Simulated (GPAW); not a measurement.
**GeS (puckered monolayer (GeS type)): G0W0 on several meshes in GPAW**

Wanted: mesh dependence and cost of G0W0 for GeS (puckered monolayer (GeS type)).

Main program and level: GPAW 26.7.0; LDA and many-body steps on it, plane waves.

**1. Set-up**

The cell holds 4 atoms: 2 Ge and 2 S. Its edges and angles: a = 3.931 Å, b = 3.720 Å, c = 13.200 Å, α = 90.0°, β = 90.0°, γ = 90.0°. Vacuum lies along c.

As a file:

```xyz
4
Lattice="3.9311 0.0000 0.0000 0.0000 3.7195 0.0000 0.0000 0.0000 13.2000" Properties=species:S:1:pos:R:3
Ge    0.3449    0.0000    7.8002
S     2.0135    1.8598    7.7490
Ge    2.3105    1.8598    5.3998
S     0.0480    0.0000    5.4510
```

The structure was relaxed with LDA. The runs that relaxed it are not among those shown.

**2. Empty states on the mesh, 6×6×1 mesh, 213 bands**

This step: GPAW 26.7.0; DFT, LDA, plane waves, PAW.

The sums over transitions need many empty states on a uniform mesh; this step solves for them.

Contents of run.py:

```python
import json
import numpy as np
from gpaw.mpi import world
from gpaw import GPAW

calc = GPAW('gs.gpw').fixed_density(kpts={'size': (6, 6, 1), 'gamma': True},
    nbands=248,
    convergence={'bands': 213},
    txt='nscf.txt')
calc.write('full.gpw', mode='all')
res = {}
kpts = calc.get_ibz_k_points()
res['kpts'] = kpts
res['eigenvalues'] = [calc.get_eigenvalues(kpt=k) for k in range(len(kpts))]
res['n_electrons'] = calc.get_number_of_electrons()

if world.rank == 0:
    with open('result.json', 'w') as f:
        json.dump(res, f, default=lambda x: x.tolist())
```

Command:

```sh
> mpirun -n 4 gpaw python run.py
```

Numbers of over 12 decimals in the logs are rounded to 6 here.

Output:

```text
Diagonalizing LCAO Hamiltonian
Converting LCAO to pw mode
convergence criteria:
- Maximum integral of absolute [eigenst]ate change: 4e-08 eV^2 / valence electron
maximum number of iterations: 100

SCF iterations
|iter     |     time |      energy | eigst |  dens |
|iter:   1|  |             | +4.46 |       |
|iter:   2|  |             | +3.27 |       |
|iter:   3|  |             | +2.14 |       |
[...]
|iter:  14|  |             | -6.82 |       |
|iter:  15|  |             | -7.23 |       |
|iter:  16|  |             | -7.53c|       |
SCF steps: 16
  __  _  _
 | _ |_)|_||  |
 |__||  | ||/\| - 26.7.0

Input parameters:
  mode=PW(ecut=450.000000),
  convergence={'bands': 213},
  gpts=array([20, 20, 70]),
  kpts=MonkhorstPack(size=(6, 6, 1), gamma=True),
  maxiter=100,
  nbands=248,
  occupations=Occupations(name='fermi-dirac', width=0.001, fixmagmom=False),
  parallel={},
  xc=XC(name='LDA')
# Writing to full.gpw (mode='all')
  [... matrices ...]

timing:  # [seconds]
  Total: 0.097  # ━━━━━━━━━━━━━━━━━━━━━━━━━━━━━━━━━━━━━━━━━━━━━━━━━━━━━━━━━━━
```

It took 2.3 min on 4 MPI ranks of Arm Neoverse V1, shared host; peak memory 1.2 GiB.

Numbers from this step:

```
gap                                                           : 1.495 eV
k of the valence top                                          : 0.3333, 0, 0
k of the conduction bottom                                    : 0, 0, 0
least direct gap                                              : 1.674 eV
k points computed                                             : 16
lowest point of the top converged band, above the valence top : 56.8210 eV
```

On this mesh the gap is 1.495 eV.

**3. 6×6×1**

Now the one-shot GW correction: screening in the RPA, then the self-energy of the levels asked for.

This step: G0W0 on LDA, plane waves, PAW.

Contents of run.py:

```python
import json
import numpy as np
from gpaw.mpi import world
from gpaw.response.g0w0 import G0W0

gw = G0W0('full.gpw',
    filename='gw',
    kpts=[0, 8],
    bands=(8, 12),
    ecut=36,
    nbands=94,
    truncation='2D',
    integrate_gamma='sphere',
    q0_correction=True,
    frequencies={'type': 'nonlinear', 'domega0': 0.15, 'omega2': 15.0},
    eta=0.1,
    nblocksmax=True)
gw.calculate()
res = {mode: {k: v for k, v in r.items() if k != 'sigma_eskwn'}
       for mode, r in gw.all_results.items()}

if world.rank == 0:
    with open('result.json', 'w') as f:
        json.dump(res, f, default=lambda x: x.tolist())
```

Command:

```sh
> mpirun -n 4 gpaw python run.py
```

Output:

```text
Using integrator: PointIntegrator
NonLinearFrequencyDescriptor(from 0.000 to 47.511 eV, 138 points)
Nonperiodic BCs:  [False False  True]
Using integrator: PointIntegrator
NonLinearFrequencyDescriptor(from 0.000 to 47.511 eV, 138 points)
Nonperiodic BCs:  [False False  True]
Applying analytical 2D correction to W:
    Evaluating Gamma point contribution to W on a 19x19x1 grid
  ___  _ _ _
 |   || | | |
 | | || | | |
 |__ ||_____|
 |___|

BZ k-points: Symmetries present (total): 2

  [... matrices ...]
36 k-points: 6 x 6 x 1 Monkhorst-Pack grid + [1/12,1/12,0.000000]
16 k-points in the irreducible part of the Brillouin zone
       k-points in crystal coordinates                weights
   0:     0.00000000    0.00000000    0.00000000          1/36
   1:     0.00000000    0.16666667    0.00000000          2/36
   2:     0.00000000    0.33333333    0.00000000          2/36
   3:     0.00000000    0.50000000    0.00000000          1/36
   4:     0.16666667    0.00000000    0.00000000          2/36
   5:     0.16666667    0.16666667    0.00000000          4/36
   6:     0.16666667    0.33333333    0.00000000          4/36
   7:     0.16666667    0.50000000    0.00000000          2/36
   8:     0.33333333    0.00000000    0.00000000          2/36
   9:     0.33333333    0.16666667    0.00000000          4/36
          ...
  15:     0.50000000    0.50000000    0.00000000          1/36

Distributing spins, k-points and bands (1 x 2 x 4) over 1 process
Number of blocks: 4

Quasi particle states:
k-points (IBZ indices): [0, 8]
Band range: (8, 12)
  [... matrices ...]
Computational parameters:
Plane wave cut-off: 36 eV
Number of bands: 94
Coulomb cutoff: 2D
Broadening: 0.1 eV

fxc modes: GW
Kernel: RPA
Using full-frequency real axis integration
Summing all q:

Calculating screened Coulomb potential
2D Coulomb truncation
NonLinearFrequencyDescriptor(from 0.000 to 47.511 eV, 138 points)
Removing empty qpoint cache files...

Calculating chi0 body with:
    Ground state adapter containing:
    Number of spins: 1
    Number of kpoints: 36
    Number of irreducible kpoints: 16
    Number of completely occupied states: 10
    Number of partially occupied states: 10
    Occupied states memory: 4.2724609375 M / cpu

    Linear response parametrization:
    q_c: [1.3877787807814457e-17, 1.3877787807814457e-17, 0.0]
    Number of frequency points: 138
    Planewave cutoff: 36.0
    Number of bands: 94
    Number of planewaves: 93
    Broadening (eta): 0.1
    comm.size: 4
    kncomm.size: 1
    blockcomm.size: 4

    Memory estimate of potentially large arrays:
        chi0_wGG: 4.553078 M / cpu
Integrating chi0 body.

Symmetries of q_c:
    Direct symmetries (Uq -> q): 2
    Indirect symmetries (TUq -> q): 2
In total 4 allowed symmetries.

  [... matrices ...]
16 groups of equivalent kpoints. 55.555556% reduction.

Integral kind: spectral function
Integrating chi0 head and wings.

Symmetries of q_c:
    Direct symmetries (Uq -> q): 2
    Indirect symmetries (TUq -> q): 2
In total 4 allowed symmetries.

  [... matrices ...]
16 groups of equivalent kpoints. 55.555556% reduction.

Integral kind: spectral function wings

Calculating chi0 body with:
    Ground state adapter containing:
    Number of spins: 1
    Number of kpoints: 36
    Number of irreducible kpoints: 16
    Number of completely occupied states: 10
    Number of partially occupied states: 10
[... the further q-points ...]

Results:
f:      Occupation numbers
eps:     KS-eigenvalues [eV]
vxc:     KS vxc [eV]
exx:     Exact exchange [eV]
sigma:   Self-energies [eV]
dsigma:  Self-energy derivatives
Z:       Renormalization factors
qp:      QP-energies [eV]

k-point 0 (0): (0.000, 0.000, 0.000)                GW
band       f     eps     vxc     exx   sigma  dsigma       Z      qp
                                                                   GW
   8   1.000  -2.529 -15.192 -17.668   2.579  -0.411   0.709  -2.455
   9   1.000  -0.841 -15.507 -17.296   1.944  -0.376   0.727  -0.728
  10   0.000   1.161 -10.048  -6.236  -2.651  -0.328   0.753   2.036
  11   0.000   2.483 -11.135  -6.558  -3.281  -0.333   0.750   3.455

k-point 1 (8): (0.333, 0.000, 0.000)                GW
band       f     eps     vxc     exx   sigma  dsigma       Z      qp
                                                                   GW
   8   1.000  -1.410 -14.407 -15.775   1.550  -0.385   0.722  -1.279
   9   1.000  -0.334 -15.900 -16.544   1.149  -0.350   0.741   0.040
  10   0.000   1.340 -13.107  -9.123  -2.532  -0.333   0.750   2.430
  11   0.000   1.796 -10.536  -6.422  -2.824  -0.337   0.748   2.761
```

The job ended after 59 s (4 MPI ranks; peak memory 1.6 GiB; 3.9 min of CPU time).

This step gave:

```yaml
g0w0_gap_on_the_points_computed: 1.996 eV
least_direct_g0w0_gap_on_the_computed_points: 2.390 eV
z_at_the_valence_top: 0.7405
z_at_the_conduction_bottom: 0.7531
starting_gap_on_the_mesh: 1.495 eV
k_of_the_valence_top: 0.3333, 0, 0
k_of_the_conduction_bottom: 0, 0, 0
```

The gap on the mesh goes from 1.50 eV to 2.00 eV, a correction of +0.50 eV.

**4. Empty states on the mesh, 4×4×1 mesh, 104 bands**

This step: DFT, LDA, plane waves, PAW.

Contents of run.py:

```python
import json
import numpy as np
from gpaw.mpi import world
from gpaw import GPAW

calc = GPAW('gs.gpw').fixed_density(kpts={'size': (4, 4, 1), 'gamma': True},
    nbands=121,
    convergence={'bands': 104},
    txt='nscf.txt')
calc.write('full.gpw', mode='all')
res = {}
kpts = calc.get_ibz_k_points()
res['kpts'] = kpts
res['eigenvalues'] = [calc.get_eigenvalues(kpt=k) for k in range(len(kpts))]
res['n_electrons'] = calc.get_number_of_electrons()

if world.rank == 0:
    with open('result.json', 'w') as f:
        json.dump(res, f, default=lambda x: x.tolist())
```

Command:

```sh
> mpirun -n 4 gpaw python run.py
```

Output:

```text
Diagonalizing LCAO Hamiltonian
Converting LCAO to pw mode
convergence criteria:
- Maximum integral of absolute [eigenst]ate change: 4e-08 eV^2 / valence electron
maximum number of iterations: 100

SCF iterations
|iter     |     time |      energy | eigst |  dens |
|iter:   1|  |             | +4.06 |       |
|iter:   2|  |             | +2.82 |       |
|iter:   3|  |             | +1.70 |       |
[...]
|iter:  12|  |             | -6.40 |       |
|iter:  13|  |             | -7.01 |       |
|iter:  14|  |             | -7.40c|       |
SCF steps: 14
  __  _  _
 | _ |_)|_||  |
 |__||  | ||/\| - 26.7.0

Input parameters:
  mode=PW(ecut=450.000000),
  convergence={'bands': 104},
  gpts=array([20, 20, 70]),
  kpts=MonkhorstPack(size=(4, 4, 1), gamma=True),
  maxiter=100,
  nbands=121,
  occupations=Occupations(name='fermi-dirac', width=0.001, fixmagmom=False),
  parallel={},
  xc=XC(name='LDA')
# Writing to full.gpw (mode='all')
  [... matrices ...]

timing:  # [seconds]
  Total: 0.074  # ━━━━━━━━━━━━━━━━━━━━━━━━━━━━━━━━━━━━━━━━━━━━━━━━━━━━━━━━━━━
```

Wall time 34 s (4 MPI ranks); peak memory 0.82 GiB; 2.3 min of CPU time.

This step gave:

- gap: 1.862 eV
- k of the valence top: 0.25, 0.25, 0
- k of the conduction bottom: 0, 0, 0
- least direct gap: 2.003 eV
- k points computed: 9
- lowest point of the top converged band, above the valence top: 33.55 eV

On this mesh the gap is 1.862 eV.

**5. 4×4×1**

This step: G0W0 on LDA, plane waves, PAW.

Contents of run.py:

```python
import json
import numpy as np
from gpaw.mpi import world
from gpaw.response.g0w0 import G0W0

gw = G0W0('full.gpw',
    filename='gw',
    kpts=[0, 4],
    bands=(8, 12),
    ecut=36,
    nbands=94,
    truncation='2D',
    integrate_gamma='sphere',
    q0_correction=True,
    frequencies={'type': 'nonlinear', 'domega0': 0.15, 'omega2': 15.0},
    eta=0.1,
    nblocksmax=True)
gw.calculate()
res = {mode: {k: v for k, v in r.items() if k != 'sigma_eskwn'}
       for mode, r in gw.all_results.items()}

if world.rank == 0:
    with open('result.json', 'w') as f:
        json.dump(res, f, default=lambda x: x.tolist())
```

Command:

```sh
> mpirun -n 4 gpaw python run.py
```

Output:

```text
Using integrator: PointIntegrator
NonLinearFrequencyDescriptor(from 0.000 to 46.717 eV, 137 points)
Nonperiodic BCs:  [False False  True]
Using integrator: PointIntegrator
NonLinearFrequencyDescriptor(from 0.000 to 46.717 eV, 137 points)
Nonperiodic BCs:  [False False  True]
Applying analytical 2D correction to W:
    Evaluating Gamma point contribution to W on a 27x29x1 grid
  ___  _ _ _
 |   || | | |
 | | || | | |
 |__ ||_____|
 |___|

BZ k-points: Symmetries present (total): 2

  [... matrices ...]
16 k-points: 4 x 4 x 1 Monkhorst-Pack grid + [1/8,1/8,0.000000]
9 k-points in the irreducible part of the Brillouin zone
       k-points in crystal coordinates                weights
   0:     0.00000000    0.00000000    0.00000000          1/16
   1:     0.00000000    0.25000000    0.00000000          2/16
   2:     0.00000000    0.50000000    0.00000000          1/16
[...]
7:     0.50000000    0.25000000    0.00000000          2/16
   8:     0.50000000    0.50000000    0.00000000          1/16

Distributing spins, k-points and bands (1 x 2 x 4) over 1 process
Number of blocks: 4

Quasi particle states:
k-points (IBZ indices): [0, 4]
Band range: (8, 12)
  [... matrices ...]
Computational parameters:
Plane wave cut-off: 36 eV
Number of bands: 94
Coulomb cutoff: 2D
Broadening: 0.1 eV

fxc modes: GW
Kernel: RPA
Using full-frequency real axis integration
Summing all q:

Calculating screened Coulomb potential
2D Coulomb truncation
NonLinearFrequencyDescriptor(from 0.000 to 46.717 eV, 137 points)
Removing empty qpoint cache files...

Calculating chi0 body with:
    Ground state adapter containing:
    Number of spins: 1
    Number of kpoints: 16
    Number of irreducible kpoints: 9
    Number of completely occupied states: 10
[...]
Number of frequency points: 137
    Planewave cutoff: 36.0
    Number of bands: 94
    Number of planewaves: 93
    Broadening (eta): 0.1
    comm.size: 4
    kncomm.size: 1
    blockcomm.size: 4

    Memory estimate of potentially large arrays:
        chi0_wGG: 4.520084 M / cpu
Integrating chi0 body.

Symmetries of q_c:
    Direct symmetries (Uq -> q): 2
    Indirect symmetries (TUq -> q): 2
In total 4 allowed symmetries.

  [... matrices ...]
9 groups of equivalent kpoints. 43.75% reduction.

Integral kind: spectral function
Integrating chi0 head and wings.

Symmetries of q_c:
    Direct symmetries (Uq -> q): 2
    Indirect symmetries (TUq -> q): 2
In total 4 allowed symmetries.

  [... matrices ...]
9 groups of equivalent kpoints. 43.75% reduction.

Integral kind: spectral function wings

Calculating chi0 body with:
    Ground state adapter containing:
    Number of spins: 1
    Number of kpoints: 16
    Number of irreducible kpoints: 9
    Number of completely occupied states: 10
    Number of partially occupied states: 10
    Occupied states memory: 4.2724609375 M / cpu

    Linear response parametrization:
[... the further q-points ...]

Results:
f:      Occupation numbers
eps:     KS-eigenvalues [eV]
vxc:     KS vxc [eV]
exx:     Exact exchange [eV]
sigma:   Self-energies [eV]
dsigma:  Self-energy derivatives
Z:       Renormalization factors
qp:      QP-energies [eV]

k-point 0 (0): (0.000, 0.000, 0.000)                GW
band       f     eps     vxc     exx   sigma  dsigma       Z      qp
                                                                   GW
   8   1.000  -2.529 -15.192 -17.684   2.538  -0.405   0.712  -2.496
   9   1.000  -0.841 -15.507 -17.277   1.870  -0.378   0.726  -0.768
  10   0.000   1.161 -10.048  -6.236  -2.617  -0.320   0.758   2.067
[...]
k-point 1 (4): (0.250, 0.250, 0.000)                GW
band       f     eps     vxc     exx   sigma  dsigma       Z      qp
                                                                   GW
[...]
10   0.000   1.527 -12.315  -8.051  -2.774  -0.337   0.748   2.642
  11   0.000   2.096 -11.684  -7.341  -2.819  -0.345   0.743   3.229
```

Elapsed: 19 s, on 4 MPI ranks; peak memory 1.2 GiB.

This step gave:

```
G0W0 gap on the points computed              : 2.582 eV
least direct G0W0 gap on the computed points : 2.835 eV
Z at the valence top                         : 0.7351
Z at the conduction bottom                   : 0.7578
starting gap on the mesh                     : 1.862 eV
k of the valence top                         : 0.25, 0.25, 0
k of the conduction bottom                   : 0, 0, 0
```

Against G0W0 in GPAW (6×6×1 mesh, 94 bands, screening to 36 eV, full frequency, Hilbert transform), the gap moves by +0.586 eV.

**6. Side by side**

Times are wall times on 4 MPI ranks of Arm Neoverse V1, shared host, good to a factor of about two.

```tsv
run	mesh	bands	screening cutoff (eV)	DFT gap (eV)	gap on the mesh (eV)	direct (eV)	time
6×6×1	6×6×1	94	36	1.495	1.996	2.390	59 s
4×4×1	4×4×1	94	36	1.862	2.582	2.835	19 s
```

**7. Outcome**

| Item | Value |
| --- | --- |
| 6×6×1 | 1.996 eV |
| 4×4×1 | 2.582 eV |
| known limits | not at the basis limit; no spin-orbit coupling |

4×4×1: +0.586 eV against 6×6×1, +0.367 eV of it in the start. Bands and cutoff are finite, so the gap is not at the basis limit. The miss can reach some tenths of an eV and take either sign; the mesh is an error of its own. These stock PAW sets were not made for GW; the filled d or f shell of Ge lies in the frozen core, which bears on start and correction. In the G0W0 runs levels were corrected at 2 k points alone, so a gap called «on the mesh» is the least over those, and an edge elsewhere would be missed. A denser mesh or path gives a starting gap of 1.15 eV: the GW mesh misses a band edge, so its gaps are not the fundamental one. Mesh or cutoff lie under what a gap needs, so these runs test behaviour and cost; their gaps are not to be quoted. The many-body steps are scalar-relativistic: spin-orbit coupling is not in them.

[Paths, hosts, dates, memory and timing lines, banners, echoed tables and standing remarks are left out of the program output.]

[Logs are printed without paths, hosts, clocks, repeated set-up lines and the standing remarks that a program may print on its own settings, such as how far it seeks lower states.]

[Runs of the session that timed out or met a known fault of the program may be left out.]

[Hosts, paths, dates, database ids (printed as entryN), source tags and the programs' standing remarks are cut or masked in the printed files.]
